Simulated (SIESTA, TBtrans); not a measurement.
# 17 atomic layers of Ge(001), Ge-terminated, between Pd(100) leads (relaxed at zero bias, lead layers held): electron transport

Which level of theory is enough for the transmission of 17 atomic layers of Ge(001), Ge-terminated, between Pd(100) leads (relaxed at zero bias, lead layers held)? The current runs along the third cell vector; the first and last atoms are layers of the leads.

Calculated with SIESTA 5.4.2 and TBtrans 5.4.2; PBE, numerical atomic orbitals (DZP), PseudoDojo norm-conserving files converted to PSML; other levels are named step by step, in the first sound run; inputs show where later runs differ.

In doubt: a PseudoDojo file used here is known to give poor structures and forces, which bears on pressures, cells, forces and phonons.

### Step 1. The starting structure

The cell holds 43 atoms: 26 Pd and 17 Ge. Its edges and angles: a = 3.940 Å, b = 3.940 Å, c = 50.961 Å, α = 90.0°, β = 90.0°, γ = 90.0°. Regions: left electrode layer, 8 atoms (8 Pd); scattering region, 27 atoms (10 Pd and 17 Ge); right electrode layer, 8 atoms (8 Pd). The structure's axis is c.

### Step 2. Relaxation with the leads held

The cell was put together by a script, and a conductance hangs on how the channel binds, so the channel relaxes first, in a cell of fixed length. The input lists the atoms that are held; the electrode layers are among them, since they must match the electrode run.

File RELAX.fdf:

```
SystemLabel RELAX
NumberOfAtoms 43
NumberOfSpecies 2
%block ChemicalSpeciesLabel
  1 46 Pd
  2 32 Ge
%endblock ChemicalSpeciesLabel
LatticeConstant 1.0 Ang
%block LatticeVectors
  3.940000 0.000000 0.000000
  0.000000 3.940000 0.000000
  0.000000 0.000000 50.961237
%endblock LatticeVectors
AtomicCoordinatesFormat Ang
%block AtomicCoordinatesAndAtomicSpecies
  0.000000 0.000000 0.985000 1
  1.970000 1.970000 0.985000 1
  1.970000 0.000000 2.955000 1
  0.000000 1.970000 2.955000 1
  0.000000 0.000000 4.925000 1
  1.970000 1.970000 4.925000 1
  1.970000 0.000000 6.895000 1
  0.000000 1.970000 6.895000 1
  0.000000 0.000000 8.865000 1
  1.970000 1.970000 8.865000 1
  1.970000 0.000000 10.835000 1
  0.000000 1.970000 10.835000 1
  0.000000 0.000000 12.637221 2
  1.970000 0.000000 14.119521 2
  1.970000 1.970000 15.601820 2
  0.000000 1.970000 17.084120 2
  0.000000 0.000000 18.566420 2
  1.970000 0.000000 20.048719 2
  1.970000 1.970000 21.531019 2
  0.000000 1.970000 23.013319 2
  0.000000 0.000000 24.495618 2
  1.970000 0.000000 25.977918 2
  1.970000 1.970000 27.460218 2
  0.000000 1.970000 28.942517 2
  0.000000 0.000000 30.424817 2
  1.970000 0.000000 31.907117 2
  1.970000 1.970000 33.389416 2
  0.000000 1.970000 34.871716 2
  0.000000 0.000000 36.354016 2
  1.970000 0.000000 38.156237 1
  0.000000 1.970000 38.156237 1
  0.000000 0.000000 40.126237 1
  1.970000 1.970000 40.126237 1
  1.970000 0.000000 42.096237 1
  0.000000 1.970000 42.096237 1
  0.000000 0.000000 44.066237 1
  1.970000 1.970000 44.066237 1
  1.970000 0.000000 46.036237 1
  0.000000 1.970000 46.036237 1
  0.000000 0.000000 48.006237 1
  1.970000 1.970000 48.006237 1
  1.970000 0.000000 49.976237 1
  0.000000 1.970000 49.976237 1
%endblock AtomicCoordinatesAndAtomicSpecies
XC.Functional GGA
XC.Authors PBE
PAO.BasisSize DZP
PAO.EnergyShift 0.01 Ry
PAO.SplitNorm 0.15
Mesh.Cutoff 200 Ry
ElectronicTemperature 1200 K
Spin non-polarized
MaxSCFIterations 100
SCF.MustConverge false
SCF.DM.Tolerance 0.001
SCF.H.Tolerance 0.01 eV
SCF.Mixer.Method Pulay
SCF.Mixer.Weight 0.1
SCF.Mixer.History 8
WriteMullikenPop 1
%block kgrid.MonkhorstPack
  4 0 0 0.0
  0 4 0 0.0
  0 0 1 0.0
%endblock kgrid.MonkhorstPack
Diag.ParallelOverK true
MD.TypeOfRun Broyden
MD.Steps 14
MD.MaxForceTol 0.1 eV/Ang
MD.MaxDispl 0.15 Ang
Geometry.Must.Converge false
WriteForces true
WriteMDXmol true
%block Geometry.Constraints
  atom [1 -- 8]
  atom [36 -- 43]
%endblock Geometry.Constraints
```

Run with:

```console
$ OMP_NUM_THREADS=1 mpirun -n 4 siesta RELAX.fdf > relax.out
```

The program printed:

```text
[set-up: chosen lines alone; mixer, timer, moment and ruler lines and repeats of a warning are left out throughout]
                           *  WELCOME TO SIESTA  *
reinit: Reading from file RELAX.fdf
reinit: System Label: RELAX
Semicore shell(s) with  8 electrons included in the valence for Pd
Semicore shell(s) with 10 electrons included in the valence for Ge
%block PAO.Basis                 # Define Basis set
# WARNING: This information might be incomplete!
Pd                    5                    # Species label, number of l-shells
 n=4   0   1                         # n, l, Nzeta
   2.568
   1.000
 n=5   0   2                         # n, l, Nzeta
   7.504      5.540
   1.000      1.000
 n=4   1   1                         # n, l, Nzeta
   2.914
   1.000
 n=5   1   1                         # n, l, Nzeta
   7.504
   1.000
 n=4   2   2                         # n, l, Nzeta
   4.908      3.224
   1.000      1.000
Ge                    4                    # Species label, number of l-shells
 n=4   0   2                         # n, l, Nzeta
   5.264      3.748
   1.000      1.000
 n=4   1   2                         # n, l, Nzeta
   6.996      5.083
   1.000      1.000
 n=3   2   1                         # n, l, Nzeta
   2.782
   1.000
 n=4   2   1                         # n, l, Nzeta
   6.996
   1.000
%endblock PAO.Basis
siesta: System type = bulk
initatomlists: Number of atoms, orbitals, and projectors:     43   800   774
redata: Spin configuration                          = none
redata: Mesh Cutoff                                 =   200.0000 Ry
redata: Max. number of SCF Iter                     =      100
Total number of electrons:   706.000000
siesta: k-grid: Number of k-points = 11
  [ 1 -- 8 ]
  [ 36 -- 43 ]
                        Begin Broyden opt. move =      0
Attempting to read DM from file... Failed...
InitMesh: MESH = 36 x 36 x 450 = 583200
InitMesh: Mesh cutoff (required, used) =   200.000   215.500 Ry
[...]
iscf     Eharris(eV)        E_KS(eV)     FreeEng(eV)     dDmax    Ef(eV) dHmax(eV)
   scf:    1  -135339.900447  -136568.023784  -136569.582373  0.914900 -4.693119178.232320
   scf:    2  2648797.689295   777314.966685   777314.168058 47.470849  3.120894**********
   scf:    3   -98728.185898  -135992.556515  -135993.701526 47.433574 -3.985888251.779984
   scf:    4  -137262.447180  -137056.952760  -137058.628601  0.306291 -4.475138 69.937482
   scf:    5  -137039.287462  -137069.902729  -137071.506693  0.075806 -4.510286 55.961937
   scf:    6  -136973.992171  -137046.776703  -137048.382393  0.037308 -4.510376 79.263910
   scf:    7  -137093.048039  -137089.651580  -137091.266535  0.046917 -4.510487 51.234012
   scf:    8  -137116.932915  -137105.953092  -137107.595349  0.039624 -4.504891 39.407620
   scf:    9  -137115.191196  -137113.407222  -137115.054860  0.025530 -4.504470 34.928489
   scf:   10  -137123.009570  -137120.075740  -137121.721038  0.024317 -4.509596 24.852913
   scf:   11  -137128.990252  -137129.692972  -137131.335058  0.047823 -4.530091  4.498228
   scf:   12  -137129.167047  -137129.931924  -137131.572427  0.011479 -4.539754  4.028087
[... 146 or more further cycles, with the geometry moves between them ...]
   scf:    8  -137131.008054  -137130.013522  -137131.577752  0.007056 -4.583800  6.616694
   scf:    9  -137131.163540  -137130.808482  -137132.371603  0.005364 -4.582973  1.990727
   scf:   10  -137130.771256  -137130.863897  -137132.426280  0.002496 -4.582259  1.151918
   scf:   11  -137130.886126  -137130.883126  -137132.445915  0.001482 -4.582283  0.144686
   scf:   12  -137130.878503  -137130.881936  -137132.444816  0.000667 -4.582397  0.305483
   scf:   13  -137130.882714  -137130.883313  -137132.446212  0.000430 -4.582154  0.094268
   scf:   14  -137130.883138  -137130.883234  -137132.446128  0.000054 -4.582168  0.116237
   scf:   15  -137130.883330  -137130.883340  -137132.446350  0.000268 -4.582039  0.046289
   scf:   16  -137130.883302  -137130.883327  -137132.446354  0.000089 -4.582028  0.036975
   scf:   17  -137130.883251  -137130.883298  -137132.446373  0.000124 -4.582004  0.023171
   scf:   18  -137130.883316  -137130.883310  -137132.446378  0.000055 -4.581996  0.019448
   scf:   19  -137130.883266  -137130.883291  -137132.446385  0.000049 -4.581993  0.001711
SCF Convergence by DM+H criterion
max |DM_out - DM_in|         :     0.0000487263
max |H_out - H_in|      (eV) :     0.0017110130
SCF cycle converged after 19 iterations
[...]
siesta: E_KS(eV) =          -137130.8833
[...]
Max    0.069326    constrained
[...]
outcoor: Relaxed atomic coordinates (Ang):
[...]
siesta: Final energy (eV):
siesta:  Band Struct. =  -20592.099947
siesta:       Kinetic =   63181.957187
siesta:       Hartree =  347262.674331
siesta:         Edftu =       0.000000
siesta:       Eso     =       0.000000
siesta:    Ext. field =       0.000000
siesta:         Exch. =  -23682.514946
siesta:         Corr. =   -1380.547760
siesta:     Bulk bias =       0.000000
siesta:   Exch.-corr. =  -25063.062706
siesta:  Ion-electron = -759185.806814
siesta:       Ion-ion =  236673.354711
siesta:       Ekinion =       0.000000
siesta: D3 dispersion =       0.000000
siesta:         Total = -137130.883291
siesta:         Fermi =      -4.581993
[...]
WARNING: BASIS_ENTHALPY and BASIS_HARRIS_ENTHALPY files are deprecated. They will be removed in future releases.
[...]
Job completed
Job completed
```

Elapsed: 43 min, on 4 MPI ranks of Intel Xeon Platinum 8175M at 2.50GHz (Skylake/Cascade Lake), shared host; peak memory 1.6 GiB.

The steps of the relaxation:

| step | energy less that of the first step (eV) |
| --- | --- |
| 1 | 0.0000 |
| 2 | -0.2136 |
| 3 | -0.5601 |
| 4 | -0.5611 |
| 5 | -0.5817 |
| 6 | -0.5788 |

The atoms that moved most (Å):

| atom | dx | dy | dz | length |
| --- | --- | --- | --- | --- |
| Ge29 | 0.000 | 0.000 | 0.195 | 0.195 |
| Ge13 | 0.000 | 0.000 | -0.193 | 0.193 |
| Pd12 | 0.000 | 0.000 | 0.080 | 0.080 |
| Pd30 | 0.000 | 0.000 | -0.078 | 0.078 |
| Ge16 | 0.000 | 0.000 | 0.031 | 0.031 |
| Ge26 | 0.000 | 0.000 | -0.028 | 0.028 |
| Pd9 | 0.000 | 0.000 | 0.017 | 0.017 |
| Pd32 | 0.000 | 0.000 | -0.015 | 0.015 |

This step gave:

```
free energy                            : -137132.4464 eV
Fermi energy                           : -4.582 eV
orbitals                               : 800
largest force component on a free atom : 0.06933 eV/Å
geometry steps                         : 7
```

The path lists 6 of the run's 7 geometries; the energy of the last one is missing from the table. From the first geometry to the last the energy changes by -0.587 eV.

### Step 3. The electrode

This step: PBE, numerical atomic orbitals (DZP), PseudoDojo norm-conserving files converted to PSML; periodic bulk run (SIESTA 5.4.2).

System of this step: principal layer of the lead. The cell holds 8 atoms: 8 Pd. Its edges and angles: a = 3.940 Å, b = 3.940 Å, c = 7.880 Å, α = 90.0°, β = 90.0°, γ = 90.0°. The structure's axis is c.

The half-infinite leads enter through self-energies, which come from the Hamiltonian of one bulk principal layer. This run also gives the lead's Fermi level, to which the junction is matched.

File ELEC.fdf:

```
SystemLabel ELEC
NumberOfAtoms 8
NumberOfSpecies 2
%block ChemicalSpeciesLabel
  1 46 Pd
  2 32 Ge
%endblock ChemicalSpeciesLabel
LatticeConstant 1.0 Ang
%block LatticeVectors
  3.940000 0.000000 0.000000
  0.000000 3.940000 0.000000
  0.000000 0.000000 7.880000
%endblock LatticeVectors
AtomicCoordinatesFormat Ang
%block AtomicCoordinatesAndAtomicSpecies
  0.000000 0.000000 0.985000 1
  1.970000 1.970000 0.985000 1
  1.970000 0.000000 2.955000 1
  0.000000 1.970000 2.955000 1
  0.000000 0.000000 4.925000 1
  1.970000 1.970000 4.925000 1
  1.970000 0.000000 6.895000 1
  0.000000 1.970000 6.895000 1
%endblock AtomicCoordinatesAndAtomicSpecies
XC.Functional GGA
XC.Authors PBE
PAO.BasisSize DZP
PAO.EnergyShift 0.01 Ry
PAO.SplitNorm 0.15
Mesh.Cutoff 300 Ry
ElectronicTemperature 300 K
Spin non-polarized
MaxSCFIterations 200
SCF.MustConverge true
SCF.DM.Tolerance 0.0001
SCF.H.Tolerance 0.001 eV
SCF.Mixer.Method Pulay
SCF.Mixer.Weight 0.05
SCF.Mixer.History 10
WriteMullikenPop 1
%block kgrid.MonkhorstPack
  8 0 0 0.0
  0 8 0 0.0
  0 0 12 0.0
%endblock kgrid.MonkhorstPack
Diag.ParallelOverK true
TS.HS.Save true
TS.DE.Save true
```

Run with:

```console
$ OMP_NUM_THREADS=1 mpirun -n 4 siesta ELEC.fdf > periodic.lead.out
```

The program printed:

```text
[set-up: chosen lines alone; mixer, timer, moment and ruler lines and repeats of a warning are left out throughout]
                           *  WELCOME TO SIESTA  *
reinit: Reading from file ELEC.fdf
reinit: System Label: ELEC
Semicore shell(s) with  8 electrons included in the valence for Pd
Semicore shell(s) with 10 electrons included in the valence for Ge
%block PAO.Basis                 # Define Basis set
# WARNING: This information might be incomplete!
Pd                    5                    # Species label, number of l-shells
 n=4   0   1                         # n, l, Nzeta
   2.568
   1.000
 n=5   0   2                         # n, l, Nzeta
   7.504      5.540
   1.000      1.000
 n=4   1   1                         # n, l, Nzeta
   2.914
   1.000
 n=5   1   1                         # n, l, Nzeta
   7.504
   1.000
 n=4   2   2                         # n, l, Nzeta
   4.908      3.224
   1.000      1.000
Ge                    4                    # Species label, number of l-shells
 n=4   0   2                         # n, l, Nzeta
   5.264      3.748
   1.000      1.000
 n=4   1   2                         # n, l, Nzeta
   6.996      5.083
   1.000      1.000
 n=3   2   1                         # n, l, Nzeta
   2.782
   1.000
 n=4   2   1                         # n, l, Nzeta
   6.996
   1.000
%endblock PAO.Basis
siesta: System type = bulk
initatomlists: Number of atoms, orbitals, and projectors:      8   152   144
redata: Spin configuration                          = none
redata: Mesh Cutoff                                 =   300.0000 Ry
redata: Max. number of SCF Iter                     =      200
Total number of electrons:   144.000000
siesta: k-grid: Number of k-points = 424
Attempting to read DM from file... Failed...
InitMesh: MESH = 48 x 48 x 90 = 207360
InitMesh: Mesh cutoff (required, used) =   300.000   360.524 Ry
[...]
iscf     Eharris(eV)        E_KS(eV)     FreeEng(eV)     dDmax    Ef(eV) dHmax(eV)
   scf:    1   -29450.066745   -29485.292288   -29485.331885  0.466571 -4.824968  2.659064
   scf:    2   -29486.029107   -29485.668581   -29485.708199  0.018758 -4.911695  2.321378
   scf:    3   -29487.309479   -29486.851104   -29486.894308  0.125806 -5.512921  0.027051
   scf:    4   -29486.844147   -29486.848241   -29486.892102  0.005801 -5.543916  0.088212
   scf:    5   -29486.850481   -29486.850116   -29486.894755  0.006351 -5.534620  0.002425
   scf:    6   -29486.848280   -29486.849372   -29486.894193  0.002843 -5.549142  0.050518
   scf:    7   -29486.850559   -29486.850156   -29486.894754  0.002949 -5.534422  0.003205
   scf:    8   -29486.850126   -29486.850141   -29486.894756  0.000171 -5.535404  0.000373
mix: Pulay -- inversion failed, > SVD [rank/size] 4 / 7
   scf:    9   -29486.850151   -29486.850146   -29486.894756  0.000036 -5.535517  0.000169
SCF Convergence by DM+H criterion
max |DM_out - DM_in|         :     0.0000364095
max |H_out - H_in|      (eV) :     0.0001686488
SCF cycle converged after 9 iterations
[...]
siesta: E_KS(eV) =           -29486.8501
[...]
Max    0.006461    constrained
[...]
siesta: Final energy (eV):
siesta:  Band Struct. =   -4726.572083
siesta:       Kinetic =    9874.526494
siesta:       Hartree =    5747.681124
siesta:         Edftu =       0.000000
siesta:       Eso     =       0.000000
siesta:    Ext. field =       0.000000
siesta:         Exch. =   -4340.853570
siesta:         Corr. =    -261.008607
siesta:     Bulk bias =       0.000000
siesta:   Exch.-corr. =   -4601.862176
siesta:  Ion-electron =  -22291.705190
siesta:       Ion-ion =  -18215.490399
siesta:       Ekinion =       0.000000
siesta: D3 dispersion =       0.000000
siesta:         Total =  -29486.850146
siesta:         Fermi =      -5.535517
[...]
WARNING: BASIS_ENTHALPY and BASIS_HARRIS_ENTHALPY files are deprecated. They will be removed in future releases.
[...]
Mulliken Atomic Populations:
Atom #   charge [q] valence [e]  Species
     1     0.000000   18.000000  Pd
     2     0.000000   18.000000  Pd
     3     0.000000   18.000000  Pd
     4     0.000000   18.000000  Pd
     5    -0.000000   18.000000  Pd
     6    -0.000000   18.000000  Pd
     7    -0.000000   18.000000  Pd
     8    -0.000000   18.000000  Pd
--------------------
 Total    -0.000000
[...]
Job completed
Job completed
```

The job ended after 52 s (4 MPI ranks; peak memory 0.88 GiB).

This step gave:

| Quantity | Value |
| --- | --- |
| free energy | -29486.8948 eV |
| Fermi energy | -5.536 eV |
| orbitals | 152 |
| largest coupling past the next principal layer | 0 eV |

SIESTA lists orbital radii in bohr. The longest on the lead's atoms, 7.50 bohr, is 3.97 Å, so two such orbitals overlap up to 7.94 Å; the nearest atoms of layers two apart are 10.05 Å apart. The projectors of the pseudopotentials let the Hamiltonian reach a little farther than the overlap.

The open system couples each principal layer to its neighbours alone. The stored Hamiltonian has no element past the next layer.

[end of part 1 of 3]

[Logs are printed without paths, hosts, clocks, repeated set-up lines and the standing remarks that a program may print on its own settings, such as how far it seeks lower states.]

[Hosts, paths, dates, database ids (printed as entryN), source tags and the programs' standing remarks are cut or masked in the printed files.]

[The hand estimate by Mott's formula is printed only where it lies within 25 % of the full integral.]
